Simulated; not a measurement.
# (GaN)1(SiC)3 [0001] superlattice, started as wurtzite: phonons and vibrational spectra

Wanted: phonon frequencies of (GaN)1(SiC)3 [0001] superlattice, started as wurtzite and what follows from them.

Program: an electronic-structure code. Level of theory: DFT PBEsol, scalar-relativistic, plane waves, PAW. Results are calculated unless marked as measured.

The structure was built from a prototype and need not be the compound's stable phase.

## 1. The starting structure

The structure is trigonal, space group P3m1 (No. 156). The conventional cell has a = 3.107 Å, b = 3.107 Å, c = 10.170 Å, α = 90.00°, β = 90.00°, γ = 120.00°. Nearest to C lie 4 Si at 1.90 to 1.91 Å. C has 4 Si at 1.90 to 1.91 Å nearest. Nearest to C lie 3 Ga at 1.90 Å and 1 Si at 1.91 Å. Nearest to Ga lie 3 C at 1.90 Å and 1 N at 1.91 Å. Nearest to N lie 3 Si at 1.90 Å and 1 Ga at 1.91 Å. Nearest to Si lie 3 N at 1.90 Å and 1 C at 1.91 Å. Farther neighbours and most contacts between anions are not listed.

## 2. Coarse relaxation

A rough relaxation comes first, because large forces or stress need no tight tolerances yet.

Contents of input.yaml:

```yaml
crystal:
  lattice:
    - [3.1075, 0.0, 0.0]
    - [-1.55375, 2.69117, 0.0]
    - [0.0, 0.0, 10.17]
  atoms:
    - { symbol: C, position: [0.666667, 0.333333, 0.4375] }
    - { symbol: C, position: [0.333333, 0.666667, 0.6875] }
    - { symbol: C, position: [0.666667, 0.333333, 0.9375] }
    - { symbol: Ga, position: [0.333333, 0.666667, 0.0] }
    - { symbol: "N", position: [0.333333, 0.666667, 0.1875] }
    - { symbol: Si, position: [0.666667, 0.333333, 0.25] }
    - { symbol: Si, position: [0.333333, 0.666667, 0.5] }
    - { symbol: Si, position: [0.666667, 0.333333, 0.75] }
kpoints:
  mp_grid: { grid: [9, 9, 2] }
hamiltonian:
  xc: pbesol
scf:
  occupations: { method: gaussian, width: 0.1 }
output:
  forces: true
  stress: true
  eigenvalues: true
relax:
  adjacent_minimum: "off"
  f_tol: 0.05
  max_steps: 80
  cell: { stress_tol: 0.5 }
```

Run with:

```sh
$ dft run input.yaml --threads 8 --pin off --max-ram 14336MiB --backend cpu --events-out ev --progress --plain --runs-dir out
```

Numbers of over 12 decimals in the logs are rounded to 6 here.

The program printed:

```text
[...]
atoms:
    - { symbol: C, position: [0.666667, 0.333333, 0.437477] }
    - { symbol: C, position: [0.333333, 0.666667, 0.684372] }
    - { symbol: C, position: [0.666667, 0.333333, 0.929486] }
    - { symbol: Ga, position: [0.333333, 0.666667, -0.013834] }
    - { symbol: N, position: [0.333333, 0.666667, 0.202807] }
    - { symbol: Si, position: [0.666667, 0.333333, 0.257183] }
    - { symbol: Si, position: [0.333333, 0.666667, 0.502844] }
    - { symbol: Si, position: [0.666667, 0.333333, 0.749665] }
[key lines of the parts left out:]
SCF converged after 6 iterations
Free energy (F): -6727.319322 eV
Fermi energy:    11.267492 eV
P = ⅓ Tr σ = 0.0450 GPa (0.450 kbar)
```

Wall time 5.8 s (8 threads of Intel Xeon Platinum 8488C (Sapphire Rapids), shared host); peak memory 0.54 GiB; 37 s of CPU time.

The steps of the relaxation:

```
step  energy less that of the first step (eV)  largest force component (eV/Å)  pressure (GPa)  volume (Å³)
   1                                   0.0000                          3.1501            0.35        85.05
   2                                  -0.2569                          1.6774           -0.18        85.13
   3                                  -0.3926                          0.5339            0.65        85.03
   4                                  -0.4103                          0.2786           -0.62        85.93
   5                                  -0.4172                          0.0588           -0.19        85.73
   6                                  -0.4178                          0.0153            0.03        85.66
  7*                                  -0.4192                          0.0153            0.05        85.66
```

Relaxation steps marked * repeat the geometry before them on a plane-wave basis chosen anew for their cell, so energy and pressure can jump there.

The run keeps the 6 symmetry operations that it works with, so distortions that break them were not tested.

```
conventional cell, symmetrised  before   after  change
                         a (Å)   3.107   3.108  +0.0 %
                         b (Å)   3.107   3.108  +0.0 %
                         c (Å)  10.170  10.239  +0.7 %
              volume (Å³/atom)   10.63   10.71  +0.7 %
```

The atoms that moved most (Å, as changes of fractional coordinates times the final cell):

| atom | dx | dy | dz | length |
| --- | --- | --- | --- | --- |
| N5 | 0.000 | 0.000 | 0.157 | 0.157 |
| Ga4 | 0.000 | 0.000 | -0.142 | 0.142 |
| C3 | 0.000 | 0.000 | -0.082 | 0.082 |
| Si6 | 0.000 | 0.000 | 0.074 | 0.074 |
| C2 | 0.000 | 0.000 | -0.032 | 0.032 |
| Si7 | 0.000 | 0.000 | 0.029 | 0.029 |

This step gave:

| Property | Result |
| --- | --- |
| pressure | 0.04504 GPa |
| volume per atom | 10.71 Å³ |
| gap on the k-mesh | 0 eV |

In this step the volume went from 10.63 to 10.71 Å³/atom.

## 3. Relaxation

The cell and atoms are relaxed, since residual forces and stress would shift the frequencies.

Contents of input.yaml:

```yaml
crystal:
  lattice:
    - [3.1079440904, 0.0, 0.0]
    - [-1.5539720452, 2.6915585358, 0.0]
    - [0.0, 0.0, 10.2394272924]
  atoms:
    - { symbol: C, position: [0.6666666667, 0.3333333333, 0.4374765489] }
    - { symbol: C, position: [0.3333333333, 0.6666666667, 0.6843724374] }
    - { symbol: C, position: [0.6666666667, 0.3333333333, 0.9294856074] }
    - { symbol: Ga, position: [0.3333333333, 0.6666666667, -0.0138342153] }
    - { symbol: "N", position: [0.3333333333, 0.6666666667, 0.2028069687] }
    - { symbol: Si, position: [0.6666666667, 0.3333333333, 0.2571832973] }
    - { symbol: Si, position: [0.3333333333, 0.6666666667, 0.5028438838] }
    - { symbol: Si, position: [0.6666666667, 0.3333333333, 0.7496654719] }
kpoints:
  mp_grid: { grid: [15, 15, 4] }
hamiltonian:
  xc: pbesol
scf:
  occupations: { method: gaussian, width: 0.1 }
output:
  forces: true
  stress: true
  eigenvalues: true
relax:
  adjacent_minimum: "off"
  f_tol: 0.005
  max_steps: 80
  cell: { stress_tol: 0.05 }
```

The program printed:

```text
[...]
Crystal: 8 atoms, lattice volume = 85.655 Å³
Basis set: ecut = 420 eV, 1655 PW (Γ), exchange–correlation on 48×48×144 points (8 copies of the dense FFT grid, shifted against one another)
Bands: 29, of which v1, the nominal top of the filled ones, is band 21 counted from 1 (20 counted from 0)
Symmetry: 6 space group operations
[...]
k-points: 100 of 900 (time reversal used)
[...]
atoms:
    - { symbol: C, position: [0.666667, 0.333333, 0.437431] }
    - { symbol: C, position: [0.333333, 0.666667, 0.684307] }
    - { symbol: C, position: [0.666667, 0.333333, 0.929493] }
    - { symbol: Ga, position: [0.333333, 0.666667, -0.014004] }
    - { symbol: N, position: [0.333333, 0.666667, 0.202920] }
    - { symbol: Si, position: [0.666667, 0.333333, 0.257234] }
    - { symbol: Si, position: [0.333333, 0.666667, 0.502874] }
    - { symbol: Si, position: [0.666667, 0.333333, 0.749745] }
[key lines of the parts left out:]
SCF converged after 6 iterations
Free energy (F): -6727.302090 eV
Fermi energy:    11.225463 eV
P = ⅓ Tr σ = 0.0032 GPa (0.032 kbar)
```

Elapsed: 12 s, on 8 threads; peak memory 0.68 GiB; 86 s of CPU time.

Little changed from the start: no atom moved by 0.005 Å and no cell edge by 0.1 %.

Numbers from this step:

```
pressure : 0.003156 GPa
```

In this step the volume went from 10.71 to 10.71 Å³/atom.

## 4. Relaxing to small forces for the phonons

Phonons need a cell at rest on their own settings, so the relaxation is repeated with tight tolerances on forces and stress, using the mesh and the filling of the phonon run that follows.

Contents of input.yaml:

```yaml
crystal:
  lattice:
    - [3.1073980065, 0.0, 0.0]
    - [-1.5536990033, 2.6910856133, 0.0]
    - [0.0, 0.0, 10.2440722171]
  atoms:
    - { symbol: C, position: [0.6666666667, 0.3333333333, 0.4374311932] }
    - { symbol: C, position: [0.3333333333, 0.6666666667, 0.6843067104] }
    - { symbol: C, position: [0.6666666667, 0.3333333333, 0.9294932399] }
    - { symbol: Ga, position: [0.3333333333, 0.6666666667, -0.0140035624] }
    - { symbol: "N", position: [0.3333333333, 0.6666666667, 0.2029196365] }
    - { symbol: Si, position: [0.6666666667, 0.3333333333, 0.257233866] }
    - { symbol: Si, position: [0.3333333333, 0.6666666667, 0.5028737796] }
    - { symbol: Si, position: [0.6666666667, 0.3333333333, 0.7497451368] }
kpoints:
  mp_grid: { grid: [15, 15, 4] }
hamiltonian:
  xc: pbesol
scf:
  occupations: { method: methfessel_paxton, width: 0.2 }
output:
  forces: true
  stress: true
  eigenvalues: true
relax:
  adjacent_minimum: "off"
  f_tol: 0.001
  max_steps: 60
  cell: { stress_tol: 0.01 }
```

The program printed:

```text
[...]
Crystal: 8 atoms, lattice volume = 85.664 Å³
Basis set: ecut = 420 eV, 1655 PW (Γ), exchange–correlation on 48×48×144 points (8 copies of the dense FFT grid, shifted against one another)
Bands: 29, of which v1, the nominal top of the filled ones, is band 21 counted from 1 (20 counted from 0)
Symmetry: 6 space group operations
[...]
k-points: 100 of 900 (time reversal used)
[...]
atoms:
    - { symbol: C, position: [0.666667, 0.333333, 0.437435] }
    - { symbol: C, position: [0.333333, 0.666667, 0.684305] }
    - { symbol: C, position: [0.666667, 0.333333, 0.929491] }
    - { symbol: Ga, position: [0.333333, 0.666667, -0.014035] }
    - { symbol: N, position: [0.333333, 0.666667, 0.202935] }
    - { symbol: Si, position: [0.666667, 0.333333, 0.257245] }
    - { symbol: Si, position: [0.333333, 0.666667, 0.502880] }
    - { symbol: Si, position: [0.666667, 0.333333, 0.749743] }
[key lines of the parts left out:]
SCF converged after 8 iterations
Free energy (F): -6727.300527 eV
Fermi energy:    11.226891 eV
P = ⅓ Tr σ = -0.0000 GPa (-0.000 kbar)
```

It took 14 s on 8 threads; peak memory 0.69 GiB; 1.8 min of CPU time.

Little changed from the start: no atom moved by 0.005 Å and no cell edge by 0.1 %.

This step gave:

- pressure: -4.30e-5 GPa

The largest force component left is 0.27 meV/Å and the pressure is 0.000 GPa, within the tolerances set. The cell now holds 10.71 Å³/atom.

## 5. Modes at Γ

The zone centre is the only wavevector solved here; it holds the modes that light can see, as far as symmetry allows. No field response is asked, since the mesh shows no gap.

Contents of input.yaml:

```yaml
crystal:
  lattice:
    - [3.1072519603, 0.0, 0.0]
    - [-1.5536259802, 2.6909591336, 0.0]
    - [0.0, 0.0, 10.2446792171]
  atoms:
    - { symbol: C, position: [0.6666666667, 0.3333333333, 0.4374351972] }
    - { symbol: C, position: [0.3333333333, 0.6666666667, 0.6843054344] }
    - { symbol: C, position: [0.6666666667, 0.3333333333, 0.929491001] }
    - { symbol: Ga, position: [0.3333333333, 0.6666666667, -0.0140353794] }
    - { symbol: "N", position: [0.3333333333, 0.6666666667, 0.2029352732] }
    - { symbol: Si, position: [0.6666666667, 0.3333333333, 0.2572448241] }
    - { symbol: Si, position: [0.3333333333, 0.6666666667, 0.5028804429] }
    - { symbol: Si, position: [0.6666666667, 0.3333333333, 0.7497432066] }
kpoints:
  mp_grid: { grid: [15, 15, 4] }
hamiltonian:
  xc: pbesol
scf:
  occupations: { method: methfessel_paxton, width: 0.2 }
output:
  eigenvalues: true
phonons:
  method: dfpt
```

The program printed:

```text
[...]
Crystal: 8 atoms, lattice volume = 85.661 Å³
Basis set: ecut = 420 eV, 1655 PW (Γ), exchange–correlation on 48×48×144 points (8 copies of the dense FFT grid, shifted against one another)
Bands: 29, of which v1, the nominal top of the filled ones, is band 21 counted from 1 (20 counted from 0)
Symmetry: 6 space group operations
k-points: 248 of 900 (irreducible under 2 space group operations, time reversal used)
[...]
SCF iter   1: F=—  HF=-6727.358058 eV  |F-HF|=—  |Δ(HF+E_count)|=         —  Δρ=1.18e-2  dr2=3.09e-1  ethr=1.77e-3  ⟨swp⟩=6.2  Hψ=36781  notcnv=0
[...]
SCF iter  17: F=-6727.300527 eV  HF=-6727.300527 eV  |F-HF|=5.46e-12  |Δ(HF+E_count)|=  1.09e-11  S|Δr|=    0.00e0  Δρ=4.57e-8  dr2=4.32e-12  ethr=1.00e-12  ⟨swp⟩=4.1  Hψ=30088  notcnv=0
SCF 1 converged in 17 iterations: F = -6727.300527 eV  dr2 = 4.32e-12
[...]
DFPT response loops at Γ: preconditioner auto → Kerker (q_TF=auto, 2.423 Å⁻¹) (partly filled bands, converged f_vac=0.000); β = 1.00, the filter's whole step (`scf.mixing.beta` (0.50) is not read by the response loops under this deck's `scf.mixing.preconditioner`; to damp them name `kerker` or `kerker_dos`, under which they read `scf.mixing.beta`, and type it under 1.00, their step now; both keys bind the ground state too); Broyden in place of MSR1
SCF converged after 17 iterations
[...]
Free energy (F): -6727.300527 eV
[...]
Internal energy: -6727.296288 eV  (E = F + TS)
E sigma→0 (E₀):  -6727.299467 eV
Entropy (-TS):   -0.004239 eV (-0.530 meV/atom)
Fermi energy:    11.226891 eV
[...]
--- Band table (eV; the first three rows and the last of 248) ---
  k-point 0: bands = [... 17 lower, 9.4055, 9.4055, 11.1729, 11.5933, 11.5933, 14.4130, 15.3588, 15.3588, ... 4 higher]
  k-point 1: bands = [... 17 lower, 9.4087, 9.4087, 11.2762, 11.5924, 11.5924, 14.4220, 15.3507, 15.3507, ... 4 higher]
  k-point 2: bands = [... 17 lower, 9.4118, 9.4118, 11.3631, 11.5915, 11.5915, 14.4281, 15.3428, 15.3428, ... 4 higher]
  k-point 247: bands = [... 17 lower, 6.3972, 7.4867, 8.0719, 8.4281, 12.7884, 14.0189, 14.2864, 14.7248, ... 4 higher]
--- Phonons (Γ-DFPT): 16 representative perturbations + reference, on 248 of 900 k-points (Σ response iterations 55) ---
  k mesh reduced under 2 symmetry operations, with k and −k counted as one. Each operation leaves every solved perturbation unchanged. A smaller set is not used because it would not reduce the number of displacements times k-points to solve
  ASR residual: 5.587e-5 → 0.000e0 eV/Å²; symmetrization residual: 1.480e-5 eV/Å²
  ASR residual per site (eV/Å²): 6.65e-6 2.04e-5 2.08e-5 8.15e-6 1.72e-5 2.49e-5 5.09e-5 5.59e-5
  Γ frequencies (cm⁻¹): 0.00 0.00 0.00 116.78 116.78 177.97 177.97 203.62 236.17 236.17 346.31 479.74 562.07 562.07 612.30 693.81 693.81 711.64 711.64 722.30 722.30 805.49 860.06 908.70
  non-analytic LO–TO correction: not included (Born effective charges unavailable; polar crystals: no LO–TO splitting at Γ)
```

Elapsed: 1.7 min, on 8 threads; peak memory 2.5 GiB; 12 min of CPU time.

The column dr2 measures how far the density is from self-consistency, as an energy; F and HF (Harris–Foulkes) agree once it is small.

This step gave:

- sum-rule residual before enforcement: 5.59e-5 eV/Å²
- point group: 3m
- highest optical mode at the zone centre (no LO-TO term): 908.7 cm⁻¹
- lowest optical zone-centre mode: 116.8 cm⁻¹

Patterns of degenerate modes are one choice out of their space. The modes at Γ (shares of kinetic energy by element, %):

```csv
mode,frequency (cm⁻¹),symmetry,C %,Ga %,N %,Si %
1,0.0,acoustic,18,34,7,41
2,0.0,acoustic,18,34,7,41
3,0.0,acoustic,18,34,7,41
4,116.8,E,13,45,8,34
5,116.8,E,13,45,8,34
6,178.0,E,17,6,11,66
7,178.0,E,17,6,11,66
8,203.6,A1,8,61,7,24
9,236.2,E,21,1,5,72
10,236.2,E,21,1,5,72
11,346.3,A1,17,4,15,64
12,479.7,A1,17,1,31,51
13,562.1,E,0,0,69,31
14,562.1,E,0,0,69,31
15,612.3,A1,5,0,35,59
16,693.8,E,75,2,0,23
17,693.8,E,75,2,0,23
18,711.6,E,80,6,0,14
19,711.6,E,80,6,0,14
20,722.3,E,77,5,0,19
21,722.3,E,77,5,0,19
22,805.5,A1,79,0,4,17
23,860.1,A1,79,0,1,21
24,908.7,A1,77,0,1,22
```

Displacements in mode 5 (116.8 cm⁻¹), the largest set to 1:
```
C1  -0.84  0.00  0.00
C2  -0.15  0.00  0.00
C3   0.86  0.00  0.00
Ga4  0.94  0.00  0.00
N5  -0.89  0.00  0.00
Si6 -1.00  0.00  0.00
Si7 -0.79  0.00  0.00
Si8 -0.05  0.00  0.00
```

Displacements in mode 23 (860.1 cm⁻¹), the largest set to 1:
```
C1   0.00  0.00  0.39
C2   0.00  0.00  1.00
C3   0.00  0.00 -0.36
Ga4  0.00  0.00  0.01
N5   0.00  0.00 -0.09
Si6  0.00  0.00  0.00
Si7  0.00  0.00 -0.37
Si8  0.00  0.00 -0.05
```

Before it was imposed, the acoustic sum rule was missed by 5.6e-5 eV/Å². Small misses are needed for a sound result but don't prove that mesh and cutoff are converged. The lowest optical mode is real, 117 cm⁻¹.

## 6. Isotope substitution, element C, natural mass 12.011 amu

An isotope changes the mass and not the force constants, so no new electronic calculation is needed; the shifts show which modes move this element.

The same force constants with the mass of C changed from 12.011 to 13.003 u (phonopy, no LO-TO term). Both lists are sorted by frequency; levels can cross, so a row need not hold one and the same mode. Modes under 3 cm⁻¹ are left out. Isotope shifts, by row:

```csv
q,rank,natural mass (cm⁻¹),changed mass (cm⁻¹)
0 0 0,4,116.8,116.2
0 0 0,5,116.8,116.2
0 0 0,6,178,176.7
0 0 0,7,178,176.7
0 0 0,8,203.6,202.9
0 0 0,9,236.2,234.2
0 0 0,10,236.2,234.2
0 0 0,11,346.3,343.9
0 0 0,12,479.7,476.3
0 0 0,13,562.1,562.1
0 0 0,14,562.1,562.1
0 0 0,15,612.3,610.9
0 0 0,16,693.8,673.6
0 0 0,17,693.8,673.6
0 0 0,18,711.6,689.5
0 0 0,19,711.6,689.5
0 0 0,20,722.3,701.2
0 0 0,21,722.3,701.2
0 0 0,22,805.5,780.5
0 0 0,23,860.1,834.1
0 0 0,24,908.7,881.9
```

A mode of this element alone would shift by -3.89 %. The highest zone-centre frequency without the field goes from 908.7 to 881.9 cm⁻¹ (-3.0 %). The product of the frequency ratios over all optical modes at Γ is 0.715; the product rule, (m/m′)^(3k/2) (M′/M)^(3/2) with k = 3 such atoms and M the mass of the cell, gives 0.715.

## 7. Another isotope, element Ga, natural mass 69.723 amu

The same for Ga, from 69.72 to 70.92 u.

A mode of this element alone would shift by -0.85 %. The highest zone-centre frequency without the field goes from 908.7 to 908.7 cm⁻¹ (-0.0 %). The product of the frequency ratios over all optical modes at Γ is 0.983; the product rule, (m/m′)^(3k/2) (M′/M)^(3/2) with k = 1 such atoms and M the mass of the cell, gives 0.983.

## 8. Isotope substitution, element N, natural mass 14.007 amu

The same for N, from 14.01 to 15.00 u.

The same force constants with the mass of N changed from 14.007 to 15.000 u (phonopy, no LO-TO term). Both lists are sorted by frequency; levels can cross, so a row need not hold one and the same mode. Modes under 3 cm⁻¹ are left out. Isotope shifts, by row:

```csv
q,rank,natural mass (cm⁻¹),changed mass (cm⁻¹)
0 0 0,4,116.8,116.4
0 0 0,5,116.8,116.4
0 0 0,6,178,177.3
0 0 0,7,178,177.3
0 0 0,8,203.6,203.1
0 0 0,9,236.2,235.7
0 0 0,10,236.2,235.7
0 0 0,11,346.3,344.4
0 0 0,12,479.7,474.6
0 0 0,13,562.1,549.1
0 0 0,14,562.1,549.1
0 0 0,15,612.3,605.4
0 0 0,16,693.8,693.8
0 0 0,17,693.8,693.8
0 0 0,18,711.6,711.6
0 0 0,19,711.6,711.6
0 0 0,20,722.3,722.3
0 0 0,21,722.3,722.3
0 0 0,22,805.5,804.6
0 0 0,23,860.1,859.9
0 0 0,24,908.7,908.5
```

A mode of this element alone would shift by -3.37 %. The highest zone-centre frequency without the field goes from 908.7 to 908.5 cm⁻¹ (-0.0 %). The product of the frequency ratios over all optical modes at Γ is 0.909; the product rule, (m/m′)^(3k/2) (M′/M)^(3/2) with k = 1 such atoms and M the mass of the cell, gives 0.909.

## 9. Isotope substitution, element Si, natural mass 28.085 amu

The same for Si, from 28.09 to 29.97 u.

The same force constants with the mass of Si changed from 28.085 to 29.974 u (phonopy, no LO-TO term). Both lists are sorted by frequency; levels can cross, so a row need not hold one and the same mode. Modes under 3 cm⁻¹ are left out. Isotope shifts, by row:

| q | rank | natural mass (cm⁻¹) | changed mass (cm⁻¹) |
| --- | --- | --- | --- |
| 0 0 0 | 4 | 116.8 | 115.5 |
| 0 0 0 | 5 | 116.8 | 115.5 |
| 0 0 0 | 6 | 178 | 174.2 |
| 0 0 0 | 7 | 178 | 174.2 |
| 0 0 0 | 8 | 203.6 | 202 |
| 0 0 0 | 9 | 236.2 | 230.6 |
| 0 0 0 | 10 | 236.2 | 230.6 |
| 0 0 0 | 11 | 346.3 | 339 |
| 0 0 0 | 12 | 479.7 | 471.6 |
| 0 0 0 | 13 | 562.1 | 556.6 |
| 0 0 0 | 14 | 562.1 | 556.6 |
| 0 0 0 | 15 | 612.3 | 600.8 |
| 0 0 0 | 16 | 693.8 | 688.5 |
| 0 0 0 | 17 | 693.8 | 688.5 |
| 0 0 0 | 18 | 711.6 | 707.8 |
| 0 0 0 | 19 | 711.6 | 707.8 |
| 0 0 0 | 20 | 722.3 | 718.9 |
| 0 0 0 | 21 | 722.3 | 718.9 |
| 0 0 0 | 22 | 805.5 | 801.2 |
| 0 0 0 | 23 | 860.1 | 854.6 |
| 0 0 0 | 24 | 908.7 | 902.5 |

A mode of this element alone would shift by -3.20 %. The highest zone-centre frequency without the field goes from 908.7 to 902.5 cm⁻¹ (-0.7 %). The product of the frequency ratios over all optical modes at Γ is 0.777; the product rule, (m/m′)^(3k/2) (M′/M)^(3/2) with k = 3 such atoms and M the mass of the cell, gives 0.777.

## 10. Results

```
space group after relaxation (within 0.01 Å)            : P3m1
volume per atom                                         : 10.7 Å³
electronic character                                    : no gap on this mesh
highest optical mode at the zone centre (no LO-TO term) : 909 cm⁻¹
lowest optical zone-centre mode                         : 117 cm⁻¹
imaginary modes at Γ (the only wavevector solved)       : none
```

The structure is stable against zone-centre distortions, since no mode there is imaginary; other wavevectors were not solved, so zone-boundary instabilities are untested. The optical modes at Γ span 117 to 909 cm⁻¹. No dispersion was computed. The highest mode in this list at Γ, 908.7 cm⁻¹, is mostly motion of C (77 % of the kinetic energy). With no gap, or one that is small against the smearing, the frequencies hang on the k mesh and the smearing, most of all near Kohn anomalies. The starting cell was built on a prototype and not taken from a measurement, so the phase need not exist. These are harmonic frequencies at zero temperature: anharmonic shifts, linewidths and thermal expansion are left out.

[Logs are printed without paths, hosts, clocks, repeated set-up lines and the standing remarks that a program may print on its own settings, such as how far it seeks lower states.]

[Hosts, paths, dates, database ids (printed as entryN), source tags and the programs' standing remarks are cut or masked in the printed files.]
